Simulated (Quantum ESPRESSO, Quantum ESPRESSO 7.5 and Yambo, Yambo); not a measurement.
# HfS2 (1T monolayer): G0W0 with Yambo, start to end

Aim: the G0W0 gap of HfS2 (1T monolayer) on PBE, step by step.

Calculated with Quantum ESPRESSO 7.5 and Yambo 5.3.0; PBE and many-body steps on it, plane waves.

**1. The structure**

The cell holds 3 atoms: 1 Hf and 2 S. Cell: a = 3.650 Å, b = 3.650 Å, c = 16.000 Å, α = 90.0°, β = 90.0°, γ = 120.0°. Vacuum lies along c.

The structure was relaxed with PBE. The runs that relaxed it are not among those shown. Spin-orbit coupling is left out unless a step names it.

**2. Ground state**

This step: Quantum ESPRESSO 7.5; DFT, PBE, plane waves, norm-conserving pseudopotentials.

The ground-state density comes first.

pw.in

```
&control
  calculation = 'scf'
  prefix = 'x'
  outdir = 'o'
  pseudo_dir = 'pseudo'
/
&system
  ibrav = 0
  nat = 3
  ntyp = 2
  ecutwfc = 50.0
  nbnd = 17
  force_symmorphic = .true.
/
&electrons
  conv_thr = 1e-10
  electron_maxstep = 80
  mixing_beta = 0.5
/
ATOMIC_SPECIES
  Hf 178.49 Hf.upf
  S 32.06 S.upf
CELL_PARAMETERS angstrom
  3.6503445249 -0.0000000002 0.0000000000
  -1.8251722622 3.1612910912 0.0000000000
  0.0000000000 0.0000000000 16.0000000000
ATOMIC_POSITIONS crystal
  Hf 0.0000000000 0.0000000000 0.5000000000
  S 0.3333333333 0.6666666667 0.5903232012
  S 0.6666666667 0.3333333333 0.4096767988
K_POINTS automatic
  9 9 1 0 0 0
```

Launch:

```
$ OMP_NUM_THREADS=1 mpirun -n 8 pw.x -nk 8 -in pw.in > pw.out
```

The log of the run:

```text
Program PWSCF v.7.5 starts

     This program is part of the open-source Quantum ESPRESSO suite
     for quantum simulation of materials; please cite
         "P. Giannozzi et al., J. Phys.:Condens. Matter 21 395502 (2009);
         "P. Giannozzi et al., J. Phys.:Condens. Matter 29 465901 (2017);
         "P. Giannozzi et al., J. Chem. Phys. 152 154105 (2020);
     in publications or presentations arising from this work. More details at
     Message from routine setup:
     using ibrav=0 with symmetry is DISCOURAGED, use correct ibrav instead

     G-vector sticks info

     bravais-lattice index     =            0
     lattice parameter (alat)  =       6.8982  a.u.
     unit-cell volume          =    1245.9911 (a.u.)^3
     number of atoms/cell      =            3
     number of atomic types    =            2
     number of electrons       =        24.00
     number of Kohn-Sham states=           17
     kinetic-energy cutoff     =      50.0000  Ry
     charge density cutoff     =     200.0000  Ry
     scf convergence threshold =      1.0E-10
     mixing beta               =       0.5000
     number of iterations used =            8  plain     mixing
     Exchange-correlation= PBE
                           (   1   4   3   4   0   0   0)

     celldm(1)=   6.898151  celldm(2)=   0.000000  celldm(3)=   0.000000
     celldm(4)=   0.000000  celldm(5)=   0.000000  celldm(6)=   0.000000

     crystal axes: (cart. coord. in units of alat)
               a(1) = (   1.000000  -0.000000   0.000000 )
               a(2) = (  -0.500000   0.866025   0.000000 )
               a(3) = (   0.000000   0.000000   4.383148 )

     reciprocal axes: (cart. coord. in units 2 pi/alat)
               b(1) = (  1.000000  0.577350 -0.000000 )
               b(2) = (  0.000000  1.154701 -0.000000 )
               b(3) = ( -0.000000 -0.000000  0.228147 )
     Pseudo is Norm-conserving + core correction, Zval = 12.0
     Generated using ONCVPSP code by D. R. Hamann
     Using radial grid of 1656 points,  8 beta functions with:
     Pseudo is Norm-conserving + core correction, Zval =  6.0
     Generated using ONCVPSP code by D. R. Hamann
     Using radial grid of 1146 points,  6 beta functions with:
     Hf               12.00   178.49000     Hf( 1.00)
     S                 6.00    32.06000     S ( 1.00)

     12 Sym. Ops., with inversion, found

   Cartesian axes

     site n.     atom                  positions (alat units)
         1        Hf     tau(   1) = (   0.0000000   0.0000000   2.1915740  )
         2        S      tau(   2) = (  -0.0000000   0.5773503   2.5874739  )
         3        S      tau(   3) = (   0.5000000   0.2886751   1.7956740  )

     number of k points=    12
                       cart. coord. in units 2pi/alat
        k(    1) = (   0.0000000   0.0000000   0.0000000), wk =   0.0246914
        k(    2) = (   0.0000000   0.1283001   0.0000000), wk =   0.1481481
        k(    3) = (   0.0000000   0.2566001   0.0000000), wk =   0.1481481
        k(    4) = (   0.0000000   0.3849002   0.0000000), wk =   0.1481481
        k(    5) = (   0.0000000   0.5132002   0.0000000), wk =   0.1481481
        k(    6) = (   0.1111111   0.1924501   0.0000000), wk =   0.1481481
        k(    7) = (   0.1111111   0.3207501   0.0000000), wk =   0.2962963
        k(    8) = (   0.1111111   0.4490502   0.0000000), wk =   0.2962963
        k(    9) = (   0.1111111   0.5773503   0.0000000), wk =   0.1481481
        k(   10) = (   0.2222222   0.3849002   0.0000000), wk =   0.1481481
        k(   11) = (   0.2222222   0.5132002   0.0000000), wk =   0.2962963
        k(   12) = (   0.3333333   0.5773503   0.0000000), wk =   0.0493827

     Dense  grid:    59441 G-vectors     FFT dimensions: (  32,  32, 144)

     Initial potential from superposition of free atoms

     starting charge      23.9981, renormalised to      24.0000
     Starting wfcs are   18 randomized atomic wfcs

     per-process dynamical memory:    47.2 Mb

     Self-consistent Calculation

     iteration #  1     ecut=    50.00 Ry     beta= 0.50

     Threshold (ethr) on eigenvalues was too large:
     Diagonalizing with lowered threshold

     total energy              =    -157.25766059 Ry
     estimated scf accuracy    <       0.22850097 Ry

     iteration #  2     ecut=    50.00 Ry     beta= 0.50

     total energy              =    -157.29606392 Ry
     estimated scf accuracy    <       0.09991107 Ry

     iteration #  3     ecut=    50.00 Ry     beta= 0.50

     total energy              =    -157.32026443 Ry
     estimated scf accuracy    <       0.01079420 Ry

     iteration #  4     ecut=    50.00 Ry     beta= 0.50

     total energy              =    -157.32143963 Ry
     estimated scf accuracy    <       0.00099329 Ry

     iteration #  5     ecut=    50.00 Ry     beta= 0.50

     total energy              =    -157.32157100 Ry
     estimated scf accuracy    <       0.00019048 Ry

     iteration #  6     ecut=    50.00 Ry     beta= 0.50

     total energy              =    -157.32162213 Ry
     estimated scf accuracy    <       0.00001311 Ry

     iteration #  7     ecut=    50.00 Ry     beta= 0.50

     total energy              =    -157.32162324 Ry
     estimated scf accuracy    <       0.00000155 Ry

     iteration #  8     ecut=    50.00 Ry     beta= 0.50

     total energy              =    -157.32162386 Ry
     estimated scf accuracy    <       0.00000036 Ry

     iteration #  9     ecut=    50.00 Ry     beta= 0.50

     total energy              =    -157.32162391 Ry
     estimated scf accuracy    <       0.00000002 Ry

     iteration # 10     ecut=    50.00 Ry     beta= 0.50

     total energy              =    -157.32162392 Ry
     estimated scf accuracy    <          3.4E-10 Ry

     iteration # 11     ecut=    50.00 Ry     beta= 0.50

     End of self-consistent calculation

          k = 0.0000 0.0000 0.0000 (  7443 PWs)   bands (ev):

   -63.4950 -32.1226 -32.0193 -32.0193 -14.2536 -12.8699  -5.4745  -4.0818
    -4.0818  -2.3247  -1.4964  -1.4964   0.6049   0.6049   1.3509   3.8241
     4.2306

          k = 0.0000 0.1283 0.0000 (  7459 PWs)   bands (ev):

   -63.4944 -32.1186 -32.0407 -32.0241 -14.1160 -12.8807  -5.3240  -4.3496
    -4.0105  -2.3033  -2.0692  -1.8089   0.6044   1.0069   1.6182   3.6097
     4.1617

          k = 0.0000 0.2566 0.0000 (  7429 PWs)   bands (ev):

   -63.4926 -32.1086 -32.0940 -32.0363 -13.7510 -12.9036  -5.0185  -4.6763
    -3.8654  -3.5872  -2.2836  -1.9319   0.3143   1.7017   2.1049   3.4406
     4.1733

          k = 0.0000 0.3849 0.0000 (  7430 PWs)   bands (ev):

     [... further k-points ...]

     highest occupied, lowest unoccupied level (ev):    -1.4964   -0.1440

!    total energy              =    -157.32162392 Ry
     estimated scf accuracy    <          7.1E-11 Ry

     The total energy is the sum of the following terms:
     one-electron contribution =    -523.89835879 Ry
     hartree contribution      =     261.79702779 Ry
     xc contribution           =     -41.21400661 Ry
     ewald contribution        =     145.99371370 Ry

     convergence has been achieved in  11 iterations

     XML data file, charge density, pseudopotentials, collected wavefunctions

=------------------------------------------------------------------------------=
   JOB DONE.
=------------------------------------------------------------------------------=
```

Wall time 6.1 s (8 MPI ranks of Arm Neoverse V1, shared host); peak memory 0.75 GiB; 48 s of CPU time.

Numbers from this step:

| Item | Value |
| --- | --- |
| total energy | -2140.4697 eV |
| gap | 1.352 eV |
| k of the valence top | 0, 0, 0 |
| k of the conduction bottom | 0, 0.4444, 0 |
| least direct gap | 2.101 eV |

The gap is indirect, with the least direct gap 0.75 eV higher.

**3. Bands along the symmetry lines**

Levels along a band path, at the cheap level, show where the edges lie and whether the meshes to come will hold them.

pw.in

```
&control
  calculation = 'bands'
  prefix = 'x'
  outdir = 'o'
  pseudo_dir = 'pseudo'
/
&system
  ibrav = 0
  nat = 3
  ntyp = 2
  ecutwfc = 50.0
  nbnd = 18
  force_symmorphic = .true.
/
&electrons
  conv_thr = 1e-9
  electron_maxstep = 80
  diago_full_acc = .true.
  diago_thr_init = 5e-6
/
ATOMIC_SPECIES
  Hf 178.49 Hf.upf
  S 32.06 S.upf
CELL_PARAMETERS angstrom
  3.6503445249 -0.0000000002 0.0000000000
  -1.8251722622 3.1612910912 0.0000000000
  0.0000000000 0.0000000000 16.0000000000
ATOMIC_POSITIONS crystal
  Hf 0.0000000000 0.0000000000 0.5000000000
  S 0.3333333333 0.6666666667 0.5903232012
  S 0.6666666667 0.3333333333 0.4096767988
K_POINTS crystal
  25
  0.00000000 0.00000000 0.00000000 1
  0.06250000 0.00000000 0.00000000 1
  0.12500000 0.00000000 0.00000000 1
  0.18750000 0.00000000 0.00000000 1
  0.25000000 0.00000000 0.00000000 1
  0.31250000 0.00000000 0.00000000 1
  0.37500000 0.00000000 0.00000000 1
  0.43750000 0.00000000 0.00000000 1
  0.50000000 0.00000000 0.00000000 1
  0.47916667 0.04166667 0.00000000 1
  0.45833333 0.08333333 0.00000000 1
  0.43750000 0.12500000 0.00000000 1
  0.41666666 0.16666666 0.00000000 1
  0.39583333 0.20833333 0.00000000 1
  0.37500000 0.25000000 0.00000000 1
  0.35416666 0.29166666 0.00000000 1
  0.33333333 0.33333333 0.00000000 1
  0.29166666 0.29166666 0.00000000 1
  0.25000000 0.25000000 0.00000000 1
  0.20833333 0.20833333 0.00000000 1
  0.16666666 0.16666666 0.00000000 1
  0.12500000 0.12500000 0.00000000 1
  0.08333333 0.08333333 0.00000000 1
  0.04166667 0.04166667 0.00000000 1
  0.00000000 0.00000000 0.00000000 1
```

The log of the run:

```text
[banner, memory and clock lines left out]
Program PWSCF v.7.5 starts

     Atomic positions and unit cell read from directory:
     o/x.save/

     Message from routine setup:
     using ibrav=0 with symmetry is DISCOURAGED, use correct ibrav instead

     G-vector sticks info

     bravais-lattice index     =            0
     lattice parameter (alat)  =       6.8982  a.u.
     unit-cell volume          =    1245.9911 (a.u.)^3
     number of atoms/cell      =            3
     number of atomic types    =            2
     number of electrons       =        24.00
     number of Kohn-Sham states=           18
     kinetic-energy cutoff     =      50.0000  Ry
     charge density cutoff     =     200.0000  Ry
     Exchange-correlation= PBE
                           (   1   4   3   4   0   0   0)

     celldm(1)=   6.898151  celldm(2)=   0.000000  celldm(3)=   0.000000
     celldm(4)=   0.000000  celldm(5)=   0.000000  celldm(6)=   0.000000

     crystal axes: (cart. coord. in units of alat)
               a(1) = (   1.000000  -0.000000   0.000000 )
               a(2) = (  -0.500000   0.866025   0.000000 )
               a(3) = (   0.000000   0.000000   4.383148 )

     reciprocal axes: (cart. coord. in units 2 pi/alat)
               b(1) = (  1.000000  0.577350 -0.000000 )
               b(2) = (  0.000000  1.154701 -0.000000 )
               b(3) = ( -0.000000 -0.000000  0.228147 )
     Pseudo is Norm-conserving + core correction, Zval = 12.0
     Generated using ONCVPSP code by D. R. Hamann
     Using radial grid of 1656 points,  8 beta functions with:
     Pseudo is Norm-conserving + core correction, Zval =  6.0
     Generated using ONCVPSP code by D. R. Hamann
     Using radial grid of 1146 points,  6 beta functions with:
     Hf               12.00   178.49000     Hf( 1.00)
     S                 6.00    32.06000     S ( 1.00)

     12 Sym. Ops., with inversion, found

   Cartesian axes

     site n.     atom                  positions (alat units)
         1        Hf     tau(   1) = (   0.0000000   0.0000000   2.1915740  )
         2        S      tau(   2) = (  -0.0000000   0.5773503   2.5874739  )
         3        S      tau(   3) = (   0.5000000   0.2886751   1.7956740  )

     number of k points=    25
                       cart. coord. in units 2pi/alat
        k(    1) = (   0.0000000   0.0000000   0.0000000), wk =   0.0800000
        k(    2) = (   0.0625000   0.0360844   0.0000000), wk =   0.0800000
        k(    3) = (   0.1250000   0.0721688   0.0000000), wk =   0.0800000
[...]
[... 13 further rows ...]
        k(   24) = (   0.0416667   0.0721688   0.0000000), wk =   0.0800000
        k(   25) = (   0.0000000   0.0000000   0.0000000), wk =   0.0800000

     Dense  grid:    59441 G-vectors     FFT dimensions: (  32,  32, 144)

     The potential is recalculated from file :
     o/x.save/charge-density

     Starting wfcs are   18 randomized atomic wfcs

     Band Structure Calculation

     End of band structure calculation

          k = 0.0000 0.0000 0.0000 (  7443 PWs)   bands (ev):

   -63.4951 -32.1226 -32.0193 -32.0193 -14.2536 -12.8699  -5.4745  -4.0817
    -4.0817  -2.3247  -1.4963  -1.4963   0.6049   0.6049   1.3509   3.8241
     4.2306   4.2306

          k = 0.0625 0.0361 0.0000 (  7455 PWs)   bands (ev):

   -63.4949 -32.1213 -32.0263 -32.0209 -14.2092 -12.8734  -5.4255  -4.1828
[...]
3.9776   4.2028

          k = 0.1250 0.0722 0.0000 (  7459 PWs)   bands (ev):

[...]
4.1516   4.3193

[...]
k = 0.0417 0.0722 0.0000 (  7459 PWs)   bands (ev):

[...]
3.9812   4.2029

          k = 0.0000 0.0000 0.0000 (  7443 PWs)   bands (ev):

   -63.4951 -32.1226 -32.0193 -32.0193 -14.2536 -12.8699  -5.4745  -4.0817
    -4.0817  -2.3247  -1.4963  -1.4963   0.6049   0.6049   1.3509   3.8241
     4.2306   4.2306

     XML data file, pseudopotentials, collected wavefunctions
```

Elapsed: 4 s, on 8 MPI ranks; peak memory 0.69 GiB.

Numbers from this step:

- gap: 1.333 eV
- k of the valence top: 0, 0, 0
- k of the conduction bottom: 0.5, 0, 0
- least direct gap: 2.101 eV

The gap is 1.333 eV, −0.019 eV from the run before at this level.

The electronic bands at the labelled points (eV, zero at the top of the highest filled band):

```csv
point,band 9,band 10,band 11,band 12,band 13,band 14,band 15,band 16
Γ,-2.59,-0.83,0.00,0.00,2.10,2.10,2.85,5.32
halfway,-2.34,-2.33,-0.88,-0.49,1.72,3.35,3.71,5.05
M,-2.36,-2.21,-1.24,-1.04,1.33,4.12,4.16,6.24
halfway,-2.34,-2.17,-1.84,-1.32,2.15,3.86,3.95,5.64
K,-3.35,-1.80,-1.80,-1.73,2.81,3.65,3.65,5.93
halfway,-2.65,-2.08,-1.52,-0.53,2.45,2.70,4.13,5.04
Γ,-2.59,-0.83,0.00,0.00,2.10,2.10,2.85,5.32
```

**4. Empty states on the mesh, 6×6×1 mesh, 369 bands**

The sums over transitions need many empty states on a uniform mesh; this step solves for them.

pw.in

```
&control
  calculation = 'nscf'
  prefix = 'x'
  outdir = 'o'
  pseudo_dir = 'pseudo'
/
&system
  ibrav = 0
  nat = 3
  ntyp = 2
  ecutwfc = 50.0
  nbnd = 369
  force_symmorphic = .true.
/
&electrons
  conv_thr = 1e-9
  electron_maxstep = 80
  diago_full_acc = .true.
  diago_thr_init = 5e-6
/
ATOMIC_SPECIES
  Hf 178.49 Hf.upf
  S 32.06 S.upf
CELL_PARAMETERS angstrom
  3.6503445249 -0.0000000002 0.0000000000
  -1.8251722622 3.1612910912 0.0000000000
  0.0000000000 0.0000000000 16.0000000000
ATOMIC_POSITIONS crystal
  Hf 0.0000000000 0.0000000000 0.5000000000
  S 0.3333333333 0.6666666667 0.5903232012
  S 0.6666666667 0.3333333333 0.4096767988
K_POINTS automatic
  6 6 1 0 0 0
```

Launch:

```
$ OMP_NUM_THREADS=1 mpirun -n 8 pw.x -nk 4 -in pw.in > pw.out
```

The log of the run:

```text
[banner, memory and clock lines left out]
Program PWSCF v.7.5 starts

     Atomic positions and unit cell read from directory:
     o/x.save/

     Message from routine setup:
     using ibrav=0 with symmetry is DISCOURAGED, use correct ibrav instead

     bravais-lattice index     =            0
     lattice parameter (alat)  =       6.8982  a.u.
     unit-cell volume          =    1245.9911 (a.u.)^3
     number of atoms/cell      =            3
     number of atomic types    =            2
     number of electrons       =        24.00
     number of Kohn-Sham states=          369
     kinetic-energy cutoff     =      50.0000  Ry
     charge density cutoff     =     200.0000  Ry
     Exchange-correlation= PBE
                           (   1   4   3   4   0   0   0)

     celldm(1)=   6.898151  celldm(2)=   0.000000  celldm(3)=   0.000000
     celldm(4)=   0.000000  celldm(5)=   0.000000  celldm(6)=   0.000000

     crystal axes: (cart. coord. in units of alat)
               a(1) = (   1.000000  -0.000000   0.000000 )
               a(2) = (  -0.500000   0.866025   0.000000 )
               a(3) = (   0.000000   0.000000   4.383148 )

     reciprocal axes: (cart. coord. in units 2 pi/alat)
               b(1) = (  1.000000  0.577350 -0.000000 )
               b(2) = (  0.000000  1.154701 -0.000000 )
               b(3) = ( -0.000000 -0.000000  0.228147 )
     Pseudo is Norm-conserving + core correction, Zval = 12.0
     Generated using ONCVPSP code by D. R. Hamann
     Using radial grid of 1656 points,  8 beta functions with:
     Pseudo is Norm-conserving + core correction, Zval =  6.0
     Generated using ONCVPSP code by D. R. Hamann
     Using radial grid of 1146 points,  6 beta functions with:
     Hf               12.00   178.49000     Hf( 1.00)
     S                 6.00    32.06000     S ( 1.00)

     12 Sym. Ops., with inversion, found

   Cartesian axes

     site n.     atom                  positions (alat units)
         1        Hf     tau(   1) = (   0.0000000   0.0000000   2.1915740  )
         2        S      tau(   2) = (  -0.0000000   0.5773503   2.5874739  )
         3        S      tau(   3) = (   0.5000000   0.2886751   1.7956740  )

     number of k points=     7
                       cart. coord. in units 2pi/alat
        k(    1) = (   0.0000000   0.0000000   0.0000000), wk =   0.0555556
        k(    2) = (   0.0000000   0.1924501   0.0000000), wk =   0.3333333
        k(    3) = (   0.0000000   0.3849002   0.0000000), wk =   0.3333333
        k(    4) = (  -0.0000000  -0.5773503   0.0000000), wk =   0.1666667
        k(    5) = (   0.1666667   0.2886751   0.0000000), wk =   0.3333333
        k(    6) = (   0.1666667   0.4811252   0.0000000), wk =   0.6666667
        k(    7) = (   0.3333333   0.5773503   0.0000000), wk =   0.1111111

     Dense  grid:    59441 G-vectors     FFT dimensions: (  32,  32, 144)

     The potential is recalculated from file :
     o/x.save/charge-density

     Starting wfcs are   18 randomized atomic wfcs +  351 random wfcs

     Band Structure Calculation

     End of band structure calculation

          k = 0.0000 0.0000 0.0000 (  7443 PWs)   bands (ev):

   -63.4951 -32.1226 -32.0193 -32.0193 -14.2536 -12.8699  -5.4745  -4.0817
    -4.0817  -2.3247  -1.4963  -1.4963   0.6049   0.6049   1.3509   3.8241
     4.2306   4.2306   4.5643   4.8095   5.1686   6.8244   7.5809   8.2380
[...]
[... 35 further rows ...]
[...]
88.4011

          k = 0.0000 0.1925 0.0000 (  7435 PWs)   bands (ev):

[...]
[... 35 further rows ...]
[...]
88.8704

          k = 0.0000 0.3849 0.0000 (  7430 PWs)   bands (ev):

[...]
26.8067  27.5049  27.5759  27.7129  27.9133  28.4380  28.8739  29.1191
     [... 35 further rows ...]
    87.4840  87.6784  87.7022  87.7081  87.9098  88.0235  88.0359  88.3192
    88.4058

          k =-0.0000-0.5774 0.0000 (  7426 PWs)   bands (ev):

     [... further k-points ...]

     highest occupied, lowest unoccupied level (ev):    -1.4963   -0.1634

     XML data file, pseudopotentials, collected wavefunctions
```

Wall time 49 s (8 MPI ranks); peak memory 1.5 GiB.

This step gave:

- gap: 1.333 eV
- k of the valence top: 0, 0, 0
- k of the conduction bottom: 0, -0.5, 0
- least direct gap: 2.101 eV
- k points computed: 7
- lowest point of the top converged band, above the valence top: 88.6349 eV

On this mesh the gap is 1.333 eV.

(Part 1 of 2 ends here.)

[Paths, hosts, dates, memory and timing lines, banners, echoed tables and standing remarks are left out of the program output.]

[Logs are printed without paths, hosts, clocks, repeated set-up lines and the standing remarks that a program may print on its own settings, such as how far it seeks lower states.]

[Runs of the session that timed out or met a known fault of the program may be left out.]

[Hosts, paths, dates, database ids (printed as entryN), source tags and the programs' standing remarks are cut or masked in the printed files.]
